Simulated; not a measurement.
# InAs/GaAs superlattices of n and n bilayers along [001]: modes against thickness

Aim: how do the zone-centre modes of InAs/GaAs superlattices of n and n bilayers along [001] change with n?

Main program and level: unnamed code; DFT LDA, scalar-relativistic, plane waves, PAW; PAW set soft_1.

The structure was built from a prototype and need not be the compound's stable phase.

## 1. The starting structure

It takes space group P-4m2 (No. 115, tetragonal). The conventional cell has a = 4.140 Å, b = 4.140 Å, c = 5.855 Å, α = 90.00°, β = 90.00°, γ = 90.00°. In has 4 As at 2.54 Å nearest. Nearest to As lie 2 Ga at 2.54 Å and 2 In at 2.54 Å. Nearest to Ga lie 4 As at 2.54 Å. Farther neighbours are not listed.

## 2. First relaxation: n = 1

Cell and atoms are relaxed together, until forces and stress fall under their thresholds.

The cell for n = 1 and its atoms are relaxed.

File input.yaml:

```yaml
crystal:
  lattice:
    - [4.14011, 0.0, 0.0]
    - [0.0, 4.14011, 0.0]
    - [0.0, 0.0, 5.855]
  atoms:
    - { symbol: In, position: [0.0, 0.0, 0.0] }
    - { symbol: As, position: [0.5, 0.0, 0.25] }
    - { symbol: Ga, position: [0.5, 0.5, 0.5] }
    - { symbol: As, position: [0.0, 0.5, 0.75] }
kpoints:
  mp_grid: { grid: [8, 8, 5], shift: [0.5, 0.5, 0.5] }
hamiltonian:
  xc: lda
  pseudopotentials: { kind: paw, paw: { folder: soft_1 }, xc_functional: pbe }
scf:
  occupations: { method: gaussian, width: 0.02 }
output:
  forces: true
  stress: true
  eigenvalues: true
relax:
  adjacent_minimum: "off"
  f_tol: 0.004
  max_steps: 80
  cell: { stress_tol: 0.04 }
```

The run is started by

```bash
$ dft run input.yaml --threads 4 --pin off --max-ram 16384MiB --backend cpu --events-out ev --progress --plain --runs-dir out
```

Numbers of over 12 decimals in the logs are rounded to 6 here.

The log of the run:

```text
Engine: dft, aarch64-unknown-linux-gnu
Pseudopotentials: kind: paw
Pseudopotential: In, paw, valence charge 13, recommended cutoff 420 eV (normal), soft_1/In.paw
Pseudopotential: As, paw, valence charge 15, recommended cutoff 420 eV (normal), soft_1/As.paw
Pseudopotential: Ga, paw, valence charge 13, recommended cutoff 420 eV (normal), soft_1/Ga.paw
Functional definition: SPW92
[...]
F+E_penalty+E_count = -18712.53256579 eV   max|allowed force component| = 8.112e-5 eV/Å   (the final SCF, on the basis selected at the relaxed cell)
  cell:  # Å, volume = 98.3340 Å³
    - [4.099841, 0.0, 0]
    - [0.0, 4.099841, 0.0]
    - [0, 0.0, 5.850183]
  atoms:
    - { symbol: In, position: [0, 0.0, 0] }
    - { symbol: As, position: [0.5, 0.0, 0.269860] }
    - { symbol: Ga, position: [0.5, 0.5, 0.500000] }
    - { symbol: As, position: [0, 0.5, 0.730140] }
[key lines of the parts left out:]
SCF converged after 6 iterations
Free energy (F): -18712.532566 eV
Fermi energy:    8.200290 eV
P = ⅓ Tr σ = -0.0012 GPa (-0.012 kbar)
```

It took 18 s on 4 threads of Arm Neoverse V1, shared host; peak memory 0.44 GiB; 71 s of CPU time.

The steps of the relaxation:

```tsv
step	energy less that of the first step (eV)	largest force component (eV/Å)	pressure (GPa)	volume (Å³)
1	0.0000	1.3069	-0.46	100.36
2	-0.1304	0.5254	-0.86	99.55
3	-0.1580	0.0151	-0.31	98.81
4	-0.1590	0.0083	-0.01	98.36
5	-0.1590	0.0001	0.00	98.33
6*	-0.1587	0.0001	0.00	98.33
```

Relaxation steps marked * repeat the geometry before them on a plane-wave basis chosen anew for their cell, so energy and pressure can jump there.

The run keeps the 8 symmetry operations that it works with, so distortions that break them were not tested.

```tsv
conventional cell, symmetrised	before	after	change
a (Å)	4.140	4.100	-1.0 %
b (Å)	4.140	4.100	-1.0 %
c (Å)	5.855	5.850	-0.1 %
volume (Å³/atom)	25.09	24.58	-2.0 %
```

The atoms that moved most (Å, as changes of fractional coordinates times the final cell):

```tsv
atom	dx	dy	dz	length
As2	0.000	0.000	0.116	0.116
As4	0.000	0.000	-0.116	0.116
```

The relaxed structure:

```xyz
4
Lattice="4.0998 0.0000 0.0000 0.0000 4.0998 0.0000 0.0000 0.0000 5.8502" Properties=species:S:1:pos:R:3 pbc="T T T"
In    0.0000    0.0000    0.0000
As    2.0499    0.0000    1.5787
Ga    2.0499    2.0499    2.9251
As    0.0000    2.0499    4.2715
```

This step gave:

| Quantity | Value |
| --- | --- |
| pressure | -0.001152 GPa |
| gap on the k-mesh | 1.085 eV |
| volume per atom | 24.58 Å³ |

The relaxation ends at 24.58 Å³/atom.

The cell shrank by 2.0 % in volume. From the first step to the last the energy fell by 0.159 eV, across changes of basis, and the largest move was 0.12 Å (As2 and 1 other atom alike).

## 3. Relaxation of a member: n = 1

The relaxation for n = 1 is finished with tight tolerances.

input.yaml, the sections that differ from step 2:

```yaml
crystal:
  lattice:
    - [4.0998413421, 0.0, 0.0]
    - [0.0, 4.0998413421, 0.0]
    - [0.0, 0.0, 5.850183291]
  atoms:
    - { symbol: In, position: [0.0, 0.0, 0.0] }
    - { symbol: As, position: [0.5, 0.0, 0.2698602301] }
    - { symbol: Ga, position: [0.5, 0.5, 0.5] }
    - { symbol: As, position: [0.0, 0.5, 0.7301397699] }
scf:
  occupations: { method: fixed }
relax:
  adjacent_minimum: "off"
  f_tol: 0.001
  max_steps: 60
  cell: { stress_tol: 0.01 }
# kpoints, hamiltonian, output: as in step 2
```

The log of the run:

```text
[...]
Crystal: 4 atoms, lattice volume = 98.334 Å³
Basis set: ecut = 420 eV, 1907 PW (Γ)
Bands: 34, of which v1, the nominal top of the filled ones, is band 28 counted from 1 (27 counted from 0)
Symmetry: 8 space group operations
[...]
k-points: 30 of 320 (time reversal used)
[...]
--- Relaxed structure (1 steps of the walk, 1 accepted, 1 SCFs on fresh bases) ---
[...]
cell:  # Å, volume = 98.3340 Å³
    - [4.0998413421, 0.0, 0.0]
    - [0.0, 4.0998413421, 0.0]
    - [0.0, 0.0, 5.850183291]
  atoms:
    - { symbol: In, position: [0.0, 0.0, 0.0] }
    - { symbol: As, position: [0.5, 0.0, 0.2698602301] }
    - { symbol: Ga, position: [0.5, 0.5, 0.5] }
    - { symbol: As, position: [0.0, 0.5, 0.7301397699] }
[key lines of the parts left out:]
SCF converged after 7 iterations
Free energy (F): -18712.532566 eV
Fermi energy:    7.657561 eV
P = ⅓ Tr σ = -0.0012 GPa (-0.012 kbar)
```

The job ended after 6.8 s (4 threads; peak memory 0.42 GiB).

Little changed from the start: no atom moved by 0.005 Å and no cell edge by 0.1 %.

The largest force component left is 0.081 meV/Å.

## 4. Zone-centre modes of the member: n = 1

The force constants come from the linear response of the density to a displacement.

The zone-centre modes follow for n = 1.

input.yaml: that of step 3 with these lines changed.

```diff
@@ -18,9 +18,4 @@
 output:
-  forces: true
-  stress: true
   eigenvalues: true
-relax:
-  adjacent_minimum: "off"
-  f_tol: 0.001
-  max_steps: 60
-  cell: { stress_tol: 0.01 }
+phonons:
+  method: dfpt
```

The log of the run:

```text
zone centre: on kpoints.mp_grid the ground state, and the responses unless they are solved on pairs of k-points, stand on 48 of the mesh's 320 k-points, reduced under 4 symmetry operations, with k and −k counted as one. Each operation leaves every solved displacement unchanged or reverses it
[...]
Crystal: 4 atoms, lattice volume = 98.334 Å³
Basis set: ecut = 420 eV, 1907 PW (Γ), exchange–correlation on 60×60×80 points (8 copies of the dense FFT grid, shifted against one another)
Bands: 34, of which v1, the nominal top of the filled ones, is band 28 counted from 1 (27 counted from 0)
Symmetry: 8 space group operations
k-points: 48 of 320 (irreducible under 4 space group operations, time reversal used)
[...]
SCF iter   1: F=—  HF=-18712.802842 eV  |F-HF|=—  |Δ(HF+E_count)|=         —  Δρ=3.49e-2  dr2=8.55e-1  ethr=3.10e-3  ⟨swp⟩=5.0  Hψ=5778  notcnv=0  defer=190
[...]
SCF iter  11: F=-18712.532567 eV  HF=-18712.532567 eV  |F-HF|=1.09e-11  |Δ(HF+E_count)|=  1.71e-10  Δρ=2.13e-7  dr2=6.54e-11  ethr=1.00e-12  ⟨swp⟩=12.1  Hψ=10677  notcnv=0
SCF 1 converged in 11 iterations: F = -18712.532567 eV  dr2 = 6.54e-11
[...]
DFPT response loops at Γ: preconditioner auto → Resta (q_TF=auto, 2.484 Å⁻¹)  ε∞=7.4 (no band partly filled); β = 1.00, the filter's whole step (`scf.mixing.beta` (0.50) is not read by the response loops at its default; to damp them type it under 1.00, their step now; it binds the ground state too); Broyden in place of MSR1
SCF converged after 11 iterations
Free energy (F): -18712.532567 eV
[...]
Internal energy: -18712.532567 eV  (E = F + TS)
E sigma→0 (E₀):  -18712.532567 eV
Fermi energy:    7.657561 eV
[...]
--- Band table (eV; the first three rows and the last of 48) ---
  k-point 0: bands = [... 24 lower, 5.1038, 6.3699, 7.5096, 7.6576, 8.8082, 9.4592, 9.9388, 11.4803, ... 2 higher]
  k-point 1: bands = [... 24 lower, 5.4243, 5.4792, 6.8404, 7.2010, 9.5760, 9.7383, 10.4494, 11.1113, ... 2 higher]
  k-point 2: bands = [... 24 lower, 5.7697, 5.7976, 6.4533, 6.4921, 9.8963, 9.9853, 10.7561, 11.1065, ... 2 higher]
  k-point 47: bands = [... 24 lower, 4.1957, 4.2311, 4.9078, 5.0306, 11.4875, 11.6354, 12.3215, 12.5051, ... 2 higher]
--- Phonons (Γ-DFPT): 7 representative perturbations + reference, on 48 of 320 k-points (Σ response iterations 21) ---
  k mesh reduced under 4 symmetry operations, with k and −k counted as one. Each operation leaves every solved displacement unchanged or reverses it
  ASR residual: 2.200e-4 → 0.000e0 eV/Å²; symmetrization residual: 1.334e-5 eV/Å²
  ASR residual per site (eV/Å²): 5.99e-5 7.67e-5 2.20e-4 7.67e-5
  Γ frequencies (cm⁻¹): 0.00 0.00 0.00 60.24 60.24 195.96 207.85 223.77 223.77 244.60 244.60 246.94
  non-analytic LO–TO correction: not included (Born effective charges unavailable; polar crystals: no LO–TO splitting at Γ)
```

It took 36 s on 4 threads; peak memory 0.84 GiB; 2.3 min of CPU time.

The column dr2 measures how far the density is from self-consistency, as an energy; F and HF (Harris–Foulkes) agree once it is small.

This step gave:

| Quantity | Value |
| --- | --- |
| sum-rule residual before enforcement | 2.20e-4 eV/Å² |
| highest mode at the zone centre of this cell (no LO-TO term) | 246.9 cm⁻¹ |
| lowest mode at the zone centre of this cell, translations apart | 60.24 cm⁻¹ |

Without the LO-TO term. Patterns of degenerate modes are one choice out of their space. The modes at Γ (shares of kinetic energy by element, %):

```tsv
mode	frequency (cm⁻¹)	In %	As %	Ga %
1	0.0	34	45	21
2	0.0	34	45	21
3	0.0	34	45	21
4	60.2	32	38	31
5	60.2	32	38	31
6	196.0	61	10	30
7	207.8	0	100	0
8	223.8	33	67	0
9	223.8	33	67	0
10	244.6	1	51	48
11	244.6	1	51	48
12	246.9	5	46	49
```

Displacements in mode 5 (60.2 cm⁻¹), the largest set to 1:
```
In1  0.79 -0.13  0.00
As2  0.60  0.14  0.00
Ga3 -1.00  0.16  0.00
As4 -0.88 -0.10  0.00
```

Displacements in mode 11 (244.6 cm⁻¹), the largest set to 1:
```
In1 -0.13  0.00  0.00
As2  0.15 -0.02  0.00
Ga3 -1.00  0.02  0.00
As4  0.98  0.00  0.00
```

Without the field, and with the three translations set apart, the lowest mode of the cell is real, 60.2 cm⁻¹, and the highest lies at 246.9 cm⁻¹.

## 5. First relaxation: n = 3

The cell for n = 3 and its atoms are relaxed.

System of this step: InGaAs2. Symmetry: P-4m2, No. 115, tetragonal system. The conventional cell has a = 4.140 Å, b = 4.140 Å, c = 17.565 Å, α = 90.00°, β = 90.00°, γ = 90.00°. Nearest to In lie 4 As at 2.54 Å. As has 4 In at 2.54 Å nearest. In has 4 As at 2.54 Å nearest. As has 2 Ga at 2.54 Å and 2 In at 2.54 Å nearest. Ga has 4 As at 2.54 Å nearest. As has 4 Ga at 2.54 Å nearest. Farther neighbours are not listed.

File input.yaml:

```yaml
crystal:
  lattice:
    - [4.14011, 0.0, 0.0]
    - [0.0, 4.14011, 0.0]
    - [0.0, 0.0, 17.565]
  atoms:
    - { symbol: In, position: [0.0, 0.0, 0.0] }
    - { symbol: As, position: [0.5, 0.0, 0.083333] }
    - { symbol: In, position: [0.5, 0.5, 0.166667] }
    - { symbol: As, position: [0.0, 0.5, 0.25] }
    - { symbol: In, position: [0.0, 0.0, 0.333333] }
    - { symbol: As, position: [0.5, 0.0, 0.416667] }
    - { symbol: Ga, position: [0.5, 0.5, 0.5] }
    - { symbol: As, position: [0.0, 0.5, 0.583333] }
    - { symbol: Ga, position: [0.0, 0.0, 0.666667] }
    - { symbol: As, position: [0.5, 0.0, 0.75] }
    - { symbol: Ga, position: [0.5, 0.5, 0.833333] }
    - { symbol: As, position: [0.0, 0.5, 0.916667] }
kpoints:
  mp_grid: { grid: [8, 8, 2], shift: [0.5, 0.5, 0.5] }
hamiltonian:
  xc: lda
  pseudopotentials: { kind: paw, paw: { folder: soft_1 }, xc_functional: pbe }
scf:
  occupations: { method: gaussian, width: 0.02 }
output:
  forces: true
  stress: true
  eigenvalues: true
relax:
  adjacent_minimum: "off"
  f_tol: 0.004
  max_steps: 80
  cell: { stress_tol: 0.04 }
```

The log of the run:

```text
[...]
- { symbol: In, position: [-1.4190786843938784e-18, 0, 0.345384] }
    - { symbol: As, position: [0.5, 0, 0.435391] }
    - { symbol: Ga, position: [0.5, 0.5, 0.512011] }
    - { symbol: As, position: [-7.112377380453077e-19, 0.5, 0.589373] }
    - { symbol: Ga, position: [0, 0, 0.666667] }
    - { symbol: As, position: [0.5, 0, 0.743960] }
    - { symbol: Ga, position: [0.5, 0.5, 0.821322] }
    - { symbol: As, position: [2.2048964300547225e-18, 0.5, 0.897943] }
[key lines of the parts left out:]
SCF converged after 6 iterations
Free energy (F): -56137.600258 eV
Fermi energy:    8.262673 eV
P = ⅓ Tr σ = -0.0010 GPa (-0.010 kbar)
```

It took 67 s on 4 threads; peak memory 0.96 GiB.

The steps of the relaxation:

```tsv
step	energy less that of the first step (eV)	largest force component (eV/Å)	pressure (GPa)	volume (Å³)
1	0.0000	1.3004	-0.43	301.07
2	-0.3660	0.2235	-0.65	299.33
3	-0.4775	0.0490	0.13	294.50
4	-0.4799	0.0082	-0.01	295.21
5	-0.4800	0.0004	0.00	295.15
6*	-0.4791	0.0004	0.00	295.15
```

Relaxation steps marked * repeat the geometry before them on a plane-wave basis chosen anew for their cell, so energy and pressure can jump there.

Forces are held to the 8 operations that the run works with; a distortion that breaks them can't arise in this run.

```tsv
conventional cell, symmetrised	before	after	change
a (Å)	4.140	4.101	-1.0 %
b (Å)	4.140	4.101	-1.0 %
c (Å)	17.565	17.553	-0.1 %
volume (Å³/atom)	25.09	24.60	-2.0 %
```

The atoms that moved most (Å, as changes of fractional coordinates times the final cell):

```tsv
atom	dx	dy	dz	length
As12	0.000	0.000	-0.329	0.329
As6	0.000	0.000	0.329	0.329
In5	0.000	0.000	0.212	0.212
In1	0.000	0.000	-0.212	0.212
Ga7	0.000	0.000	0.211	0.211
Ga11	0.000	0.000	-0.211	0.211
As4	0.000	0.000	0.106	0.106
As2	0.000	0.000	-0.106	0.106
```

This step gave:

```yaml
pressure: -0.001045 GPa
gap_on_the_k_mesh: 1.118 eV
volume_per_atom: 24.60 Å³
```

The relaxation ends at 24.60 Å³/atom.

## 6. Relaxation of a member: n = 3

The relaxation for n = 3 is finished with tight tolerances.

File input.yaml:

```yaml
crystal:
  lattice:
    - [4.1005761878, 0.0, 0.0]
    - [0.0, 4.1005761878, 0.0]
    - [0.0, 0.0, 17.5530688986]
  atoms:
    - { symbol: In, position: [0.0, 0.0, -0.0120507467] }
    - { symbol: As, position: [0.5, 0.0, 0.0772738535] }
    - { symbol: In, position: [0.5, 0.5, 0.1666666667] }
    - { symbol: As, position: [0.0, 0.5, 0.2560594798] }
    - { symbol: In, position: [0.0, 0.0, 0.34538408] }
    - { symbol: As, position: [0.5, 0.0, 0.4353907981] }
    - { symbol: Ga, position: [0.5, 0.5, 0.5120110453] }
    - { symbol: As, position: [0.0, 0.5, 0.5893730462] }
    - { symbol: Ga, position: [0.0, 0.0, 0.6666666667] }
    - { symbol: As, position: [0.5, 0.0, 0.7439602871] }
    - { symbol: Ga, position: [0.5, 0.5, 0.8213222881] }
    - { symbol: As, position: [0.0, 0.5, 0.8979425352] }
kpoints:
  mp_grid: { grid: [8, 8, 2], shift: [0.5, 0.5, 0.5] }
hamiltonian:
  xc: lda
  pseudopotentials: { kind: paw, paw: { folder: soft_1 }, xc_functional: pbe }
scf:
  occupations: { method: fixed }
output:
  forces: true
  stress: true
  eigenvalues: true
relax:
  adjacent_minimum: "off"
  f_tol: 0.001
  max_steps: 60
  cell: { stress_tol: 0.01 }
```

The log of the run:

```text
[...]
Crystal: 12 atoms, lattice volume = 295.150 Å³
Basis set: ecut = 420 eV, 5795 PW (Γ)
Bands: 101, of which v1, the nominal top of the filled ones, is band 84 counted from 1 (83 counted from 0)
Symmetry: 8 space group operations
[...]
k-points: 10 of 128 (time reversal used)
[...]
- { symbol: As, position: [0.0, 0.5, 0.256059] }
    - { symbol: In, position: [0.0, 0.0, 0.345384] }
    - { symbol: As, position: [0.5, 0.0, 0.435391] }
    - { symbol: Ga, position: [0.5, 0.5, 0.512011] }
    - { symbol: As, position: [0.0, 0.5, 0.589373] }
    - { symbol: Ga, position: [0.0, 0.0, 0.666667] }
    - { symbol: As, position: [0.5, 0.0, 0.743960] }
    - { symbol: Ga, position: [0.5, 0.5, 0.821322] }
    - { symbol: As, position: [0.0, 0.5, 0.897943] }
[key lines of the parts left out:]
SCF converged after 7 iterations
Free energy (F): -56137.600258 eV
Fermi energy:    7.703464 eV
P = ⅓ Tr σ = -0.0010 GPa (-0.010 kbar)
```

Elapsed: 25 s, on 4 threads; peak memory 0.93 GiB; 100 s of CPU time.

Little changed from the start: no atom moved by 0.005 Å and no cell edge by 0.1 %.

This step gave:

```yaml
pressure: -0.001048 GPa
```

The largest force component left is 0.44 meV/Å.

## 7. Zone-centre modes of the member: n = 3

The zone-centre modes follow for n = 3.

input.yaml: that of step 6 with these lines changed.

```diff
@@ -26,9 +26,4 @@
 output:
-  forces: true
-  stress: true
   eigenvalues: true
-relax:
-  adjacent_minimum: "off"
-  f_tol: 0.001
-  max_steps: 60
-  cell: { stress_tol: 0.01 }
+phonons:
+  method: dfpt
```

The log of the run:

```text
[...]
Crystal: 12 atoms, lattice volume = 295.150 Å³
Basis set: ecut = 420 eV, 5795 PW (Γ), exchange–correlation on 60×60×240 points (8 copies of the dense FFT grid, shifted against one another)
Bands: 101, of which v1, the nominal top of the filled ones, is band 84 counted from 1 (83 counted from 0)
Symmetry: 8 space group operations
k-points: 16 of 128 (irreducible under 4 space group operations, time reversal used)
[...]
ASR residual: 1.741e-4 → 0.000e0 eV/Å²; symmetrization residual: 2.269e-5 eV/Å²
  ASR residual per site (eV/Å²): 3.40e-5 5.13e-5 2.90e-5 5.13e-5 3.40e-5 7.25e-5 1.43e-4 6.33e-5 1.74e-4 6.33e-5 1.43e-4 7.25e-5
  Γ frequencies (cm⁻¹): 0.00 0.00 0.00 41.36 41.36 42.49 42.49 49.78 49.78 64.64 64.64 75.37 75.37 78.27 79.01 146.52 149.90 198.97 208.00 219.30 219.30 220.11 220.11 221.64 221.64 235.27 236.08 241.48 241.48 242.72 242.72 244.43 249.82 249.82 260.72 261.93
[...]
[key lines of the parts left out:]
SCF converged after 13 iterations
Free energy (F): -56137.600261 eV
Fermi energy:    7.703465 eV
```

The job ended after 7.7 min (4 threads; peak memory 2.4 GiB; 29 min of CPU time).

This step gave:

| Quantity | Value |
| --- | --- |
| sum-rule residual before enforcement | 1.74e-4 eV/Å² |
| highest mode at the zone centre of this cell (no LO-TO term) | 261.9 cm⁻¹ |
| lowest mode at the zone centre of this cell, translations apart | 41.36 cm⁻¹ |

Without the LO-TO term. Patterns of degenerate modes are one choice out of their space. The modes at Γ (shares of kinetic energy by element, %); the lowest 24 and highest 6 of 36:

```tsv
mode	frequency (cm⁻¹)	In %	As %	Ga %
1	0.0	34	45	21
2	0.0	34	45	21
3	0.0	34	45	21
4	41.4	52	38	10
5	41.4	52	38	10
6	42.5	55	37	8
7	42.5	55	37	8
8	49.8	46	37	17
9	49.8	46	37	17
10	64.6	10	43	47
11	64.6	10	43	47
12	75.4	0	43	57
13	75.4	0	43	57
14	78.3	38	44	18
15	79.0	28	46	26
16	146.5	50	38	13
17	149.9	26	46	28
18	199.0	44	19	37
19	208.0	0	100	0
20	219.3	34	66	0
21	219.3	34	66	0
22	220.1	34	66	0
23	220.1	34	66	0
24	221.6	34	66	0
31	242.7	0	53	47
32	244.4	5	44	51
33	249.8	0	50	50
34	249.8	0	50	50
35	260.7	4	47	49
36	261.9	3	49	48
```

Without the field, and with the three translations set apart, the lowest mode of the cell is real, 41.4 cm⁻¹, and the highest lies at 261.9 cm⁻¹.

## 8. All members side by side

The members are set side by side, also those not shown above.

Levels are modes at the zone centre of the cell, translations apart; they are counted by rank, so a column need not follow one mode. Cells along the series:

```tsv
n	atoms in the cell	space group	volume (Å³/atom)	first cell vector (Å)	period along the axis (Å)	lowest level (cm⁻¹)	second level from below (cm⁻¹)	third level from below (cm⁻¹)	highest level (cm⁻¹)
1	4	P-4m2	24.58	4.1	5.85	60.24	196	207.8	246.9
2	8	P-4m2	24.59	4.1	11.7	46.68	55.87	71.16	257.5
3	12	P-4m2	24.6	4.101	17.55	41.36	42.49	49.78	261.9
```

## 9. Results

```json
{
  "members": "3",
  "highest level (no LO-TO term), n = 1": "246.9 cm⁻¹",
  "highest level (no LO-TO term), n = 3": "261.9 cm⁻¹"
}
```

From n = 1 to 3 the lowest level goes from 60.2 to 41.4 cm⁻¹ and the highest from 246.9 to 261.9 cm⁻¹. These are levels by rank and need not be the same mode. The cells are relaxed freely, with no substrate to hold their plane. These are harmonic frequencies at zero temperature: anharmonic shifts, linewidths and thermal expansion are left out. The PAW files were made for PBE; the program adapts parts of them to the functional of the run, but their partial waves stay those of PBE, an approximation that was not tested in this session. The k mesh is shifted off Γ, so the gap on the mesh misses a band edge that lies there.

[Logs are printed without paths, hosts, clocks, repeated set-up lines and the standing remarks that a program may print on its own settings, such as how far it seeks lower states.]

[Hosts, paths, dates, database ids (printed as entryN), source tags and the programs' standing remarks are cut or masked in the printed files.]
